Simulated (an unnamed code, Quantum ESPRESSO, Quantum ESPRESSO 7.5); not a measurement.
# Cl-SiSi-Cl chair, 1 layer: biaxial strain by an ASE script

Aim: band edges, gap and stiffness of Cl-SiSi-Cl chair, 1 layer under biaxial strain.

Program: Quantum ESPRESSO 7.5. Level of theory: plane-wave DFT, PBE, GBRV ultrasoft pseudopotentials (geometry by the unnamed code with PAW datasets; geometry under PBE). Results are calculated unless marked as measured.

Report form: the programs' logs are mostly left out.

## Step 1: The structure

The cell holds 4 atoms: 2 Cl and 2 Si. Cell: a = 3.663 Å, b = 3.663 Å, c = 20.000 Å, α = 90.0°, β = 90.0°, γ = 120.0°. Vacuum lies along c.

This sheet is a model structure: its symmetry is held, and its stability is not tested here.

## Step 2: Relaxation with the unnamed code

A relaxation in the unnamed code fixes the structure of this slab for the runs on it.

File input.yaml:

```yaml
crystal:
  lattice:
    - [3.663, 0.0, 0.0]
    - [-1.8315, 3.1722510541, 0.0]
    - [0.0, 0.0, 20.0]
  atoms:
    - { symbol: Cl, position: [0.6666666667, 0.3333333333, 0.375] }
    - { symbol: Si, position: [0.6666666667, 0.3333333333, 0.4815] }
    - { symbol: Si, position: [0.3333333333, 0.6666666667, 0.5185] }
    - { symbol: Cl, position: [0.3333333333, 0.6666666667, 0.625] }
kpoints:
  mp_grid: { grid: [12, 12, 1] }
hamiltonian:
  xc: pbe
scf:
  occupations: { method: fermi_dirac, width: 0.05 }
  convergence: { dr2_threshold: 1.0e-08 }
efield:
  axis: 3
  dipole_correction: true
  ramp_position: 0.97
  ramp_width: 0.04
relax:
  f_tol: 0.01
  cell: { fix: [c, alpha, beta] }
output:
  write_potential: true
  write_density: true
  volumetric_format: npy
```

Command:

```bash
$ dft run input.yaml --threads 2 --pin off --max-ram 4096MiB --backend cpu --events-out ev --progress --plain --runs-dir out
```

Elapsed: 8.2 s, on 2 threads of AMD EPYC 9R45, shared host; peak memory 0.52 GiB; 16 s of CPU time.

The steps of the relaxation:

| step | energy less that of the first step (eV) | largest force component (eV/Å) | pressure (GPa) | volume (Å³) |
| --- | --- | --- | --- | --- |
| 1 | 0.0000 | 1.6404 | 2.09 | 232.40 |
| 2 | -0.3829 | 0.7112 | 0.98 | 255.60 |
| 3 | -0.4474 | 0.1218 | 0.02 | 265.14 |
| 4 | -0.4534 | 0.0515 | 0.06 | 269.04 |
| 5 | -0.4535 | 0.0135 | 0.01 | 269.18 |
| 6 | -0.4535 | 0.0001 | 0.00 | 269.31 |
| 7* | -0.4570 | 0.0012 | 0.02 | 269.31 |

Relaxation steps marked * repeat the geometry before them on a plane-wave basis chosen anew for their cell, so energy and pressure can jump there.

```csv
cell as run,before,after,change
a (Å),3.663,3.943,+7.6 %
b (Å),3.663,3.943,+7.6 %
```

The atoms that moved most (Å, along periodic axes as changes of fractional coordinates times the final cell, across vacuum about the mean position):

| atom | dx | dy | dz | length |
| --- | --- | --- | --- | --- |
| Cl4 | 0.000 | 0.000 | -0.058 | 0.058 |
| Cl1 | 0.000 | 0.000 | 0.058 | 0.058 |
| Si2 | 0.000 | 0.000 | 0.009 | 0.009 |
| Si3 | 0.000 | 0.000 | -0.009 | 0.009 |

Final coordinates:

```xyz
4
Lattice="3.9432 0.0000 0.0000 -1.9716 3.4149 0.0000 0.0000 0.0000 20.0000" Properties=species:S:1:pos:R:3
Cl    1.9716    1.1383    7.5583
Si    1.9716    1.1383    9.6385
Si    0.0000    2.2766   10.3615
Cl    0.0000    2.2766   12.4417
```

Read from the output:

| Property | Result |
| --- | --- |
| free energy | -3433.3176 eV |
| Fermi energy | -1.849 eV |
| gap by band count | 1.275 eV |
| symmetry operations | 6 |
| dipole along the normal | 1.45e-5 e·Å |
| vacuum level at the upper face over a Fermi level inside the gap | 5.202 eV |
| vacuum level at the lower face over a Fermi level inside the gap | 5.202 eV |

## Step 3: Running the series

Under ESM bc1 levels count from the vacuum, or from the mean of the two vacuum levels where the sheet has a dipole, so band edges at unlike strains can be compared.

Level of this step: plane-wave DFT, PBE, GBRV ultrasoft pseudopotentials (Quantum ESPRESSO 7.5).

File run.py:

```python
import json
import numpy as np
from ase import Atoms
from ase.calculators.espresso import Espresso, EspressoProfile

profile = EspressoProfile(command='mpirun -n 2 pw.x -nk 2', pseudo_dir='../pseudo')
pseudopotentials = {'Cl': 'cl_pbe_v1.4.uspp.F.UPF', 'Si': 'si_pbe_v1.uspp.F.UPF'}
system = {'ecutwfc': 40, 'ecutrho': 200, 'occupations': 'smearing', 'smearing': 'fd', 'degauss': 0.002}


def calculator(name, kpts, **extra):
    data = dict(control=dict(tprnfor=True, verbosity='high', disk_io='none'),
                system=system | extra,
                electrons=dict(conv_thr=1e-09, mixing_beta=0.4, mixing_mode='plain',
                               electron_maxstep=100))
    return Espresso(profile=profile, directory=name, pseudopotentials=pseudopotentials, kpts=kpts, input_data=data)


def centre(atoms):
    z = atoms.positions[:, 2]
    atoms.positions[:, 2] -= (z.max() + z.min()) / 2  # ESM wants the slab about z = 0
    return atoms

sheet = Atoms(
    ['Cl', 'Si', 'Si', 'Cl'],
    scaled_positions=[
        [0.6666666667, 0.3333333333, 0.3779148083],
        [0.6666666667, 0.3333333333, 0.4819256230],
        [0.3333333333, 0.6666666667, 0.5180745522],
        [0.3333333333, 0.6666666667, 0.6220850165]],
    cell=[
        [3.943207331594, 0.000000000000, 0.000000000000],
        [-1.971603665797, 3.414917721549, 0.000000000000],
        [0.000000000000, 0.000000000000, 20.000000000000]],
    pbc=True)

rows = []
for strain in [-0.03, -0.015, 0.0, 0.015, 0.03]:
    atoms = sheet.copy()
    atoms.set_cell(sheet.cell.array * [[1 + strain], [1 + strain], [1]], scale_atoms=True)
    atoms = centre(atoms)
    atoms.calc = calculator(f's{strain:+.3f}', (12, 12, 1), assume_isolated='esm', esm_bc='bc1', nbnd=15)
    energy = atoms.get_potential_energy()
    levels = np.array([atoms.calc.get_eigenvalues(kpt=i) for i in range(len(atoms.calc.get_ibz_k_points()))])
    top, bottom = levels[:, 10].max(), levels[:, 11].min()
    direct = (levels[:, 11] - levels[:, 10]).min()
    rows.append([strain, energy, top, bottom, direct])
    print(f'strain {strain:+.3f}: E = {energy:.5f} eV, valence top {top:.3f}, conduction bottom {bottom:.3f}, '
          f'gap {bottom - top:.3f}, least direct gap {direct:.3f} eV')

x, energy, top, bottom, direct = np.array(rows).T
area = np.linalg.norm(np.cross(*sheet.cell[:2]))
stiffness = np.polyfit(x, energy, 2)[0] / area * 16.0218  # C11 + C12, heights clamped
print(f'valence and conduction edges move by {np.polyfit(x, top, 1)[0]:.2f} and {np.polyfit(x, bottom, 1)[0]:.2f} eV per unit biaxial strain')
print(f'C11 + C12 with clamped heights: {stiffness:.1f} N/m')
json.dump(dict(rows=rows, stiffness=stiffness), open('result.json', 'w'))
```

Command:

```bash
$ OMP_NUM_THREADS=1 python run.py
```

This step gave:

- biaxial stiffness: 78.49 N/m

Table of band edge from the vacuum level by biaxial strain:

| biaxial strain (%) | valence top (eV) | conduction bottom (eV) |
| --- | --- | --- |
| -3.00 | -5.79 | -4.55 |
| -1.50 | -5.83 | -4.56 |
| 0.00 | -5.87 | -4.59 |
| 1.50 | -5.89 | -4.64 |
| 3.00 | -5.91 | -4.73 |

The gap by biaxial strain:

```csv
biaxial strain (%),on the mesh (eV),least direct (eV)
-3.00,1.24,1.24
-1.50,1.28,1.28
0.00,1.28,1.28
1.50,1.25,1.25
3.00,1.18,1.18
```

Table of energy over the lowest by biaxial strain:

| biaxial strain (%) | energy over the lowest (meV) |
| --- | --- |
| -3.00 | 65.9 |
| -1.50 | 15.9 |
| 0.00 | 0 |
| 1.50 | 13.7 |
| 3.00 | 52.7 |

## Step 4: The script: RPBE, GBRV ultrasoft

Level of this step: plane-wave DFT, RPBE, GBRV ultrasoft pseudopotentials made under PBE (Quantum ESPRESSO 7.5). input_dft overrides the functional of the files.

run.py, as its differences from the input of step 3:

```diff
@@ -7,3 +7,3 @@
 pseudopotentials = {'Cl': 'cl_pbe_v1.4.uspp.F.UPF', 'Si': 'si_pbe_v1.uspp.F.UPF'}
-system = {'ecutwfc': 40, 'ecutrho': 200, 'occupations': 'smearing', 'smearing': 'fd', 'degauss': 0.002}
+system = {'ecutwfc': 40, 'ecutrho': 200, 'input_dft': 'rpbe', 'occupations': 'smearing', 'smearing': 'fd', 'degauss': 0.002}
```

Command:

```bash
$ OMP_NUM_THREADS=1 python run.py
```

Hardware: 2 MPI ranks.

Numbers from this step:

- biaxial stiffness: 81.30 N/m

Table of band edge from the vacuum level by biaxial strain:

```
biaxial strain (%)  valence top (eV)  conduction bottom (eV)
             -3.00             -5.76                   -4.42
             -1.50             -5.81                   -4.43
              0.00             -5.84                   -4.46
              1.50             -5.87                   -4.52
              3.00             -5.89                   -4.61
```

The gap by biaxial strain:

```
biaxial strain (%)  on the mesh (eV)  least direct (eV)
             -3.00              1.35               1.35
             -1.50              1.38               1.38
              0.00              1.39               1.39
              1.50              1.35               1.35
              3.00              1.28               1.28
```

The energy over the lowest by biaxial strain:

```csv
biaxial strain (%),energy over the lowest (meV)
-3.00,110
-1.50,39.6
0.00,4.48
1.50,0
3.00,21.9
```

## Step 5: By hand

Under equal strain ε in the plane, E = A (C11 + C12) ε². From the points at ±1.5 %: d²E/dε² = (15.87 + 13.68 − 2 × 0.00) meV / 0.015² = 131 eV, and 131/(2 × 13.466 Å²) × 16.02 = 78 N/m.

## Step 6: Summary of results

```json
{
  "C11 + C12, heights clamped, PBE, GBRV ultrasoft": "78 N/m",
  "gap on the mesh at zero strain, PBE, GBRV ultrasoft": "1.28 eV",
  "valence top below the vacuum at zero strain, PBE, GBRV ultrasoft": "5.87 eV",
  "shift of the valence top per unit biaxial strain, PBE, GBRV ultrasoft": "-2.0 eV",
  "shift of the conduction bottom per unit biaxial strain, PBE, GBRV ultrasoft": "-3.0 eV",
  "C11 + C12, heights clamped, RPBE, GBRV ultrasoft (made under PBE)": "81 N/m",
  "gap on the mesh at zero strain, RPBE, GBRV ultrasoft (made under PBE)": "1.39 eV",
  "valence top below the vacuum at zero strain, RPBE, GBRV ultrasoft (made under PBE)": "5.84 eV",
  "shift of the valence top per unit biaxial strain, RPBE, GBRV ultrasoft (made under PBE)": "-2.0 eV",
  "shift of the conduction bottom per unit biaxial strain, RPBE, GBRV ultrasoft (made under PBE)": "-3.2 eV"
}
```

In words: The sheet's biaxial stiffness comes to 78 N/m and its gap at zero strain to 1.28 eV (PBE, GBRV ultrasoft). From −3 % to +3 % the gap on the mesh goes from 1.24 to 1.18 eV, through a peak of 1.28 eV; it is direct at every strain. Heights are clamped under strain, which makes a sheet with several atomic planes too stiff. Zero strain is the PBE cell; under RPBE the energy is lowest near +1.1 %, so its stiffness is taken away from its own minimum. Semilocal gaps are too small.

[Logs are printed without paths, hosts, clocks, repeated set-up lines and the standing remarks that a program may print on its own settings, such as how far it seeks lower states.]

[Hosts, paths, dates, database ids (printed as entryN), source tags and the programs' standing remarks are cut or masked in the printed files.]

[Maps of the electrostatic potential energy from the unnamed code leave out the sawtooth potential of an applied field or a dipole correction, so their vacuum need not be flat; planar profiles and work functions include it.]
